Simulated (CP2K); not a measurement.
# Inner-shell spectrum of propene

Wanted: line positions and strengths at the C K edge of propene.

Program: CP2K 2026.2. Level of theory: linear-response TDDFT with core-valence separation, all-electron GAPW. Results are calculated unless marked as measured.

**1. Set-up**

Bond lengths: C1–C2 1.493 Å, C2–C3 1.339 Å, C1–H4 1.094 Å, C1–H5 1.094 Å, C1–H6 1.095 Å, C2–H7 1.088 Å, C3–H8 1.086 Å, C3–H9 1.086 Å. Angles: C1–C2–C3 124.2°, C1–C2–H7 116.7°, C3–C2–H7 119.2°, C2–C1–H4 109.9°, C2–C1–H5 109.9°, C2–C1–H6 112.2°, H4–C1–H5 108.3°, H4–C1–H6 108.2°, H5–C1–H6 108.2°, C2–C3–H8 121.8°, C2–C3–H9 120.8°, H8–C3–H9 117.5°.

**2. Relaxing the start structure**

The start structure is a rough guess, built from the bonding pattern.

Contents of run.inp:

```
&GLOBAL
  PROJECT mol
  RUN_TYPE GEO_OPT
  PRINT_LEVEL LOW
  PREFERRED_DIAG_LIBRARY SCALAPACK
&END GLOBAL
&MOTION
  &GEO_OPT
    OPTIMIZER BFGS
    MAX_ITER 60
    MAX_FORCE 6.0E-4
    MAX_DR 6.0E-3
    RMS_DR 3.0E-3
  &END GEO_OPT
&END MOTION
&FORCE_EVAL
  &DFT
    BASIS_SET_FILE_NAME BASIS_MOLOPT_UZH
    POTENTIAL_FILE_NAME POTENTIAL_UZH
    CHARGE 0
    &MGRID
      CUTOFF 320
      REL_CUTOFF 40
    &END MGRID
    &SCF
      EPS_SCF 1.0E-6
      MAX_SCF 60
    &END SCF
    &XC
      &XC_FUNCTIONAL PBE
      &END XC_FUNCTIONAL
    &END XC
  &END DFT
  &SUBSYS
    &CELL
      ABC 12 12 12
      PERIODIC XYZ
    &END CELL
    &TOPOLOGY
      &CENTER_COORDINATES
      &END CENTER_COORDINATES
    &END TOPOLOGY
    &COORD
      C    -1.113200    0.100600   -0.201800
      C     0.189000   -0.034700    0.516700
      C     1.378600   -0.112200   -0.092000
      H    -1.763600   -0.744700    0.042800
      H    -1.615500    1.022400    0.107300
      H    -0.984600    0.129500   -1.288500
      H     0.146300   -0.070700    1.603000
      H     1.470300   -0.080400   -1.173300
      H     2.292700   -0.209800    0.485800
    &END COORD
    &KIND C
      BASIS_SET TZV2P-MOLOPT-PBE-GTH-q4
      POTENTIAL GTH-PBE-q4
    &END KIND
    &KIND H
      BASIS_SET TZV2P-MOLOPT-PBE-GTH-q1
      POTENTIAL GTH-PBE-q1
    &END KIND
  &END SUBSYS
&END FORCE_EVAL
```

Launch:

```
OMP_NUM_THREADS=2 cp2k.psmp -i run.inp -o run.out
```

Numbers of over 12 decimals in the logs are rounded to 6 here.

The log of the run:

```text
 [... set-up and first SCF ...]
    14 DIIS/Diag.  0.25E-06    0.9     0.00000033       -20.6119172461 -1.34E-12
  *** SCF run converged in    14 steps ***
  Electronic density on regular grids:        -18.0000000000        0.0000000000
  Core density on regular grids:               17.9999999986       -0.0000000014
  Total charge density on r-space grids:       -0.0000000014
  Total charge density g-space grids:          -0.0000000014
  Overlap energy of the core charge distribution:               2.74475e-06
[...]
Total charge density on r-space grids:       -0.0000000014
  Total charge density g-space grids:          -0.0000000014
  Overlap energy of the core charge distribution:               2.48891e-06
  Self energy of the core charge distribution:                -48.432969
  Core Hamiltonian energy:                                     15.468794
  Hartree energy:                                              19.695605
  Exchange-correlation energy:                                 -7.343726
  Total energy:                                               -20.612293
 ENERGY| Total FORCE_EVAL ( QS ) energy [hartree]            -20.612293
```

It took 50 s on 2 threads of Arm Neoverse V2, shared host; peak memory 0.97 GiB; 86 s of CPU time.

The optimisation converged. Bond lengths (Å): C1–C2 1.498, C2–C3 1.337, C–H 1.090 to 1.101.

**3. C K edge, PBEh(45%), aug-cc-pVDZ**

One atom of each bonding pattern is excited: C1 (bonded to C and 3 H), C2 (bonded to 2 C and H) and C3 (bonded to C and 2 H).

Contents of run.inp:

```
&GLOBAL
  PROJECT mol
  RUN_TYPE ENERGY
  PRINT_LEVEL LOW
  PREFERRED_DIAG_LIBRARY SCALAPACK
&END GLOBAL
&FORCE_EVAL
  &DFT
    BASIS_SET_FILE_NAME EMSL_BASIS_SETS
    POTENTIAL_FILE_NAME POTENTIAL
    AUTO_BASIS RI_XAS MEDIUM
    CHARGE 0
    &MGRID
      CUTOFF 300
      REL_CUTOFF 50
      NGRIDS 5
    &END MGRID
    &QS
      METHOD GAPW
    &END QS
    &POISSON
      PERIODIC NONE
      PSOLVER WAVELET
    &END POISSON
    &SCF
      SCF_GUESS ATOMIC
      EPS_SCF 1.0E-07
      MAX_SCF 60
    &END SCF
    &XC
      &XC_FUNCTIONAL
        &HYB_GGA_XC_PBEH
          _BETA 0.45
        &END HYB_GGA_XC_PBEH
      &END XC_FUNCTIONAL
      &HF
        FRACTION 0.45
        &MEMORY
          MAX_MEMORY 3000
        &END MEMORY
      &END HF
    &END XC
    &XAS_TDP
      &DONOR_STATES
        DEFINE_EXCITED BY_INDEX
        ATOM_LIST 1 2 3
        STATE_TYPES 1s 1s 1s
        N_SEARCH 3
        LOCALIZE
      &END DONOR_STATES
      TAMM_DANCOFF T
      N_EXCITED 30
      GRID C 150 200
      &KERNEL
        RI_REGION 3
        &XC_FUNCTIONAL
          &HYB_GGA_XC_PBEH
            _BETA 0.45
          &END HYB_GGA_XC_PBEH
        &END XC_FUNCTIONAL
        &EXACT_EXCHANGE
          FRACTION 0.45
        &END EXACT_EXCHANGE
      &END KERNEL
    &END XAS_TDP
    &LOCALIZE
    &END LOCALIZE
  &END DFT
  &SUBSYS
    &CELL
      ABC 13 13 13
      PERIODIC NONE
    &END CELL
    &TOPOLOGY
      &CENTER_COORDINATES
      &END CENTER_COORDINATES
    &END TOPOLOGY
    &COORD
      C    -1.115567    0.100461   -0.200331
      C     0.195436   -0.034882    0.511505
      C     1.388488   -0.112644   -0.086448
      H    -1.787779   -0.737329    0.043256
      H    -1.640722    1.018529    0.107157
      H    -0.981050    0.129027   -1.290109
      H     0.150028   -0.071075    1.604870
      H     1.479662   -0.080974   -1.174590
      H     2.311504   -0.211113    0.484690
    &END COORD
    &KIND C
      BASIS_SET aug-cc-pVDZ
      POTENTIAL ALL
    &END KIND
    &KIND H
      BASIS_SET aug-cc-pVDZ
      POTENTIAL ALL
    &END KIND
  &END SUBSYS
&END FORCE_EVAL
```

The log of the run:

```text
[banner, memory and clock lines left out]
 [... set-up lines ...]
 [... banner ...]
 TOTAL NUMBERS AND MAXIMUM NUMBERS
  Total number of            - Atomic kinds:                                   2
                             - Atoms:                                          9
                             - Shell sets:                                    54
                             - Shells:                                        57
                             - Primitive Cartesian functions:                 93
                             - Cartesian basis functions:                    129
                             - Spherical basis functions:                    123
  Maximum angular momentum of the orbital basis functions:                     2
 SCF PARAMETERS         Density guess:                                    ATOMIC
                        max_scf:                                              60
                        max_scf_history:                                       0
                        max_diis:                                              4
                        eps_scf:                                        1.00E-07
                        eps_scf_history:                                0.00E+00
                        eps_diis:                                       1.00E-01
                        eps_eigval:                                     1.00E-05
                        level_shift [a.u.]:                             0.000000
                        Mixing method:                           DIRECT_P_MIXING
                        No outer SCF
 Extrapolation method: initial_guess
 Number of electrons:                                                         24
 Number of occupied orbitals:                                                 12
 Number of molecular orbitals:                                                12
 Number of orbital functions:                                                123
 Number of independent orbital functions:                                    123
 SCF WAVEFUNCTION OPTIMIZATION
  Step     Update method      Time    Convergence         Total energy    Change
     1 P_Mix/Diag. 0.40E+00    4.5     0.70151062      -118.3883427858 -1.18E+02
     2 P_Mix/Diag. 0.40E+00    1.9     0.26794619      -118.0278044064  3.61E-01
     3 P_Mix/Diag. 0.40E+00    1.9     0.15429550      -117.8844663002  1.43E-01
     4 P_Mix/Diag. 0.40E+00    1.9     0.09816274      -117.8273972388  5.71E-02
     5 DIIS/Diag.  0.59E-02    1.9     0.08159910      -117.8039323505  2.35E-02
     6 DIIS/Diag.  0.10E-02    1.9     0.00667036      -117.7845934216  1.93E-02
     7 DIIS/Diag.  0.11E-02    2.0     0.00408947      -117.7845939550 -5.33E-07
     8 DIIS/Diag.  0.40E-03    2.0     0.00097096      -117.7845955165 -1.56E-06
     9 DIIS/Diag.  0.52E-04    2.0     0.00006753      -117.7845957769 -2.60E-07
    10 DIIS/Diag.  0.92E-05    1.9     0.00001164      -117.7845957804 -3.52E-09
    11 DIIS/Diag.  0.45E-05    1.9     0.00000292      -117.7845957805 -8.02E-11
    12 DIIS/Diag.  0.24E-05    1.9     0.00000246      -117.7845957805 -1.06E-11
    13 DIIS/Diag.  0.85E-06    1.9     0.00000056      -117.7845957805 -1.95E-12
    14 DIIS/Diag.  0.15E-06    2.0     0.00000012      -117.7845957805 -5.97E-13
    15 DIIS/Diag.  0.83E-07    2.0     0.00000003      -117.7845957805 -9.95E-14
  *** SCF run converged in    15 steps ***
  Electronic density on regular grids:        -18.3680609212        5.6319390788
  Core density on regular grids:               24.0000000000       -0.0000000000
  Hard and soft densities (Lebedev):         -131.0578018157     -125.4258625536
  Total Rho_soft + Rho1_hard - Rho1_soft      -24.0000001833
  Total charge density (r-space):              -0.0000001833
  Total Rho_soft + Rho0_soft (g-space):        -0.0000002252
  Overlap energy of the core charge distribution:               8.94798e-06
  Self energy of the core charge distribution:                -95.801084
  Core Hamiltonian energy:                                    -19.105678
  Hartree energy:                                              39.089733
  Exchange-correlation energy:                                 -4.468837
  Hartree-Fock Exchange energy:                                -7.934128
  GAPW| Exc from hard and soft atomic rho1:                    -5.933864
  GAPW| local Eh = 1 center integrals:                        -23.630746
  Total energy:                                              -117.784596
  !===========================================================================!
  !                              XAS TDP                                      !
  !    Starting TDDFPT driven X-rays absorption spectroscopy calculations     !
  !===========================================================================!
  # Create and initialize the XAS_TDP environment
 LOCALIZE| The spread relative to a set of orbitals is computed
 LOCALIZE| Orbitals to be localized: Those with index between          1 and        3
 LOCALIZE| Spread defined by the Berry phase operator
 LOCALIZE| Optimal unitary transformation generated by Jacobi algorithm
  XAS_TDP| Reference calculation: Restricted Closed-Shell Kohn-Sham
  XAS_TDP| Tamm-Dancoff Approximation (TDA): On
  XAS_TDP| Transition Dipole Representation: VELOCITY
  XAS_TDP| EPS_PGF_XAS: 1.0E-05 (= EPS_PGF_ORB)
  XAS_TDP| EPS_FILTER: 1.0E-10
  XAS_TDP| Radial Grid(s) Info: Kind,  na,  nr
                                   C, 150, 200
  XAS_TDP| RI Region's Radius:  3.00 Ang
  XAS_TDP| XC Kernel Functional(s) used for the kernel:
 [... set-up lines ...]
  XAS_TDP| Exact Exchange Kernel: Yes
  EXACT_EXCHANGE| Scale: 0.450
  EXACT_EXCHANGE| Potential : Coulomb
  EXACT_EXCHANGE| EPS_SCREENING: 1.0E-08
  XAS_TDP| Overlap matrix occupation:  1.00
  # Localizing core orbitals for better identification
    Spread Functional     sum_in -w_i ln(|z_in|^2)    sum_in w_i(1-|z_in|^2)
                          sum_in w_i(1-|z_in|^2)/n
    Initial Spread (Berry) :                 0.3142539685        0.3138934900
                                             0.1046311633
    Localization by iterative Jacobi rotation
    Localization  for spin   1 converged in      2 iterations
    Spread Functional     sum_in -w_i ln(|z_in|^2)    sum_in w_i(1-|z_in|^2)
                          sum_in w_i(1-|z_in|^2)/n
    Total Spread (Berry) :                   0.2952949677        0.2949782997
                                             0.0983260999
  # Diagonalize localized MOs wrt the KS matrix in the subspace of each excited
    atom for better donor state identification.
  # Assign the relevant subset of the    3  lowest energy MOs to excited atoms
                    Associated    Associated        Distance to   MO spread (Ang^2)
  Spin  MO index    atom index     atom kind    MO center (Ang)   -w_i ln(|z_ij|^2)
     1         1             2             C          1.004E-05           2.756E-02
     1         2             1             C          9.882E-06           2.757E-02
     1         3             3             C          5.006E-06           2.757E-02
  # Integrating the xc kernel on the atomic grids ...
      Excited atom, natoms in RI_REGION:
                 1                    8
                 2                    9
                 3                    7
  # Computing the RI 3-center Coulomb integrals ...
  # Computing the RI 3-center Exchange integrals for batch    1(/   2) of 2 atoms of kind: C
  # Start of calculations for donor state of type 1s for atom   2 of kind C
    The following localized MO(s) have been associated with the donor state(s)
    based on the overlap with the components of a minimal STO basis:
                                             Spin   MO index     overlap(sum)
                                                1          1          0.98745
    The next best overlap for spin 1 is 0.00000 for MO with index    1
    Mulliken population analysis retricted to the associated MO(s) yields:
                                                  Spin  MO index     charge
                                                     1         1      0.987
    Calculations done:
    First singlet XAS excitation energy (eV):                281.245870
  # Start of calculations for donor state of type 1s for atom   3 of kind C
    The following localized MO(s) have been associated with the donor state(s)
    based on the overlap with the components of a minimal STO basis:
                                             Spin   MO index     overlap(sum)
                                                1          3          0.98819
    The next best overlap for spin 1 is 0.00000 for MO with index    1
    Mulliken population analysis retricted to the associated MO(s) yields:
                                                  Spin  MO index     charge
                                                     1         3      0.988
    Calculations done:
    First singlet XAS excitation energy (eV):                281.075467
  # Computing the RI 3-center Exchange integrals for batch    2(/   2) of 1 atoms of kind: C
  # Start of calculations for donor state of type 1s for atom   1 of kind C
    The following localized MO(s) have been associated with the donor state(s)
    based on the overlap with the components of a minimal STO basis:
                                             Spin   MO index     overlap(sum)
                                                1          2          0.98972
    The next best overlap for spin 1 is 0.00000 for MO with index    1
    Mulliken population analysis retricted to the associated MO(s) yields:
                                                  Spin  MO index     charge
                                                     1         2      0.989
    Calculations done:
    First singlet XAS excitation energy (eV):                283.680840
  !===========================================================================!
  !     End of TDDFPT driven X-rays absorption spectroscopy calculations      !
  !===========================================================================!
 ENERGY| Total FORCE_EVAL ( QS ) energy [hartree]           -117.784596
```

Wall time 44 s (2 threads); peak memory 1.4 GiB.

123 basis functions. The leading line of an atom is its first one with 35 % of the strongest within 2.5 eV of its lowest line over the strength cut. The first lines with a strength over 0.0015, states within 0.01 eV together:

```
                    atom  energy (eV)  states  strength, one atom
C1 (bonded to C and 3 H)       283.74       1              0.0055
                               284.44       1              0.0174
                               284.62       1              0.0203
                               285.50       1              0.0055
                               285.71       1              0.0029
                               286.33       1              0.0040
                               286.50       1              0.0040
C2 (bonded to 2 C and H)       281.25       1              0.0557
                               284.20       1              0.0106
                               284.96       1              0.0021
                               286.18       1              0.0033
                               286.53       1              0.0042
                               286.94       1              0.0055
                               286.97       1              0.0017
C3 (bonded to C and 2 H)       281.07       1              0.0490
                               283.83       1              0.0054
                               284.29       1              0.0155
                               284.74       1              0.0017
                               285.16       1              0.0040
                               285.42       1              0.0046
                               286.01       1              0.0053
```

On this uncorrected scale the thresholds (GW2X ionisation energy less its shift, from the run below) lie at C1 285.7, C2 286.1 and C3 285.6 eV; lines above them are discretised continuum.

Broadened with Gaussians of full width 0.5 eV, alike atoms added (oscillator strength per eV; rows of zeros left out):

```
E (eV)    sum     C1     C2     C3
280.50  0.003  0.000  0.000  0.002
280.75  0.036  0.000  0.007  0.029
281.00  0.140  0.000  0.054  0.086
281.25  0.169  0.000  0.104  0.065
281.50  0.064  0.000  0.051  0.013
281.75  0.007  0.000  0.006  0.001
283.25  0.001  0.001  0.000  0.000
283.50  0.010  0.007  0.000  0.003
283.75  0.025  0.012  0.002  0.010
284.00  0.041  0.010  0.013  0.019
284.25  0.080  0.030  0.019  0.030
284.50  0.091  0.064  0.008  0.020
284.75  0.055  0.045  0.003  0.007
285.00  0.026  0.012  0.005  0.009
285.25  0.025  0.007  0.004  0.014
285.50  0.028  0.014  0.002  0.012
285.75  0.023  0.011  0.003  0.010
286.00  0.026  0.006  0.007  0.013
286.25  0.040  0.012  0.010  0.018
286.50  0.067  0.022  0.012  0.033
286.75  0.084  0.036  0.017  0.032
287.00  0.086  0.054  0.020  0.011
287.25  0.080  0.059  0.018  0.003
287.50  0.045  0.027  0.015  0.002
287.75  0.034  0.017  0.012  0.005
288.00  0.047  0.027  0.014  0.006
288.25  0.032  0.020  0.010  0.002
288.50  0.016  0.006  0.007  0.002
288.75  0.016  0.003  0.009  0.004
289.00  0.024  0.012  0.009  0.003
289.25  0.032  0.018  0.011  0.003
289.50  0.025  0.008  0.015  0.002
289.75  0.013  0.002  0.010  0.001
290.00  0.014  0.004  0.010  0.001
290.25  0.013  0.006  0.007  0.000
290.50  0.018  0.016  0.002  0.000
290.75  0.021  0.017  0.003  0.001
291.00  0.011  0.006  0.003  0.001
291.25  0.003  0.001  0.001  0.000
291.50  0.001  0.000  0.000  0.001
291.75  0.011  0.001  0.001  0.008
292.00  0.057  0.010  0.011  0.036
292.25  0.112  0.027  0.032  0.053
292.50  0.120  0.034  0.044  0.042
292.75  0.097  0.019  0.059  0.019
```

[end of part 1 of 3]

[Banner, clock and machine lines of the logs are left out without a mark of their own.]

[Logs are printed without paths, hosts, clocks, repeated set-up lines and the standing remarks that a program may print on its own settings, such as how far it seeks lower states.]

[Hosts, paths, dates, database ids (printed as entryN), source tags and the programs' standing remarks are cut or masked in the printed files.]
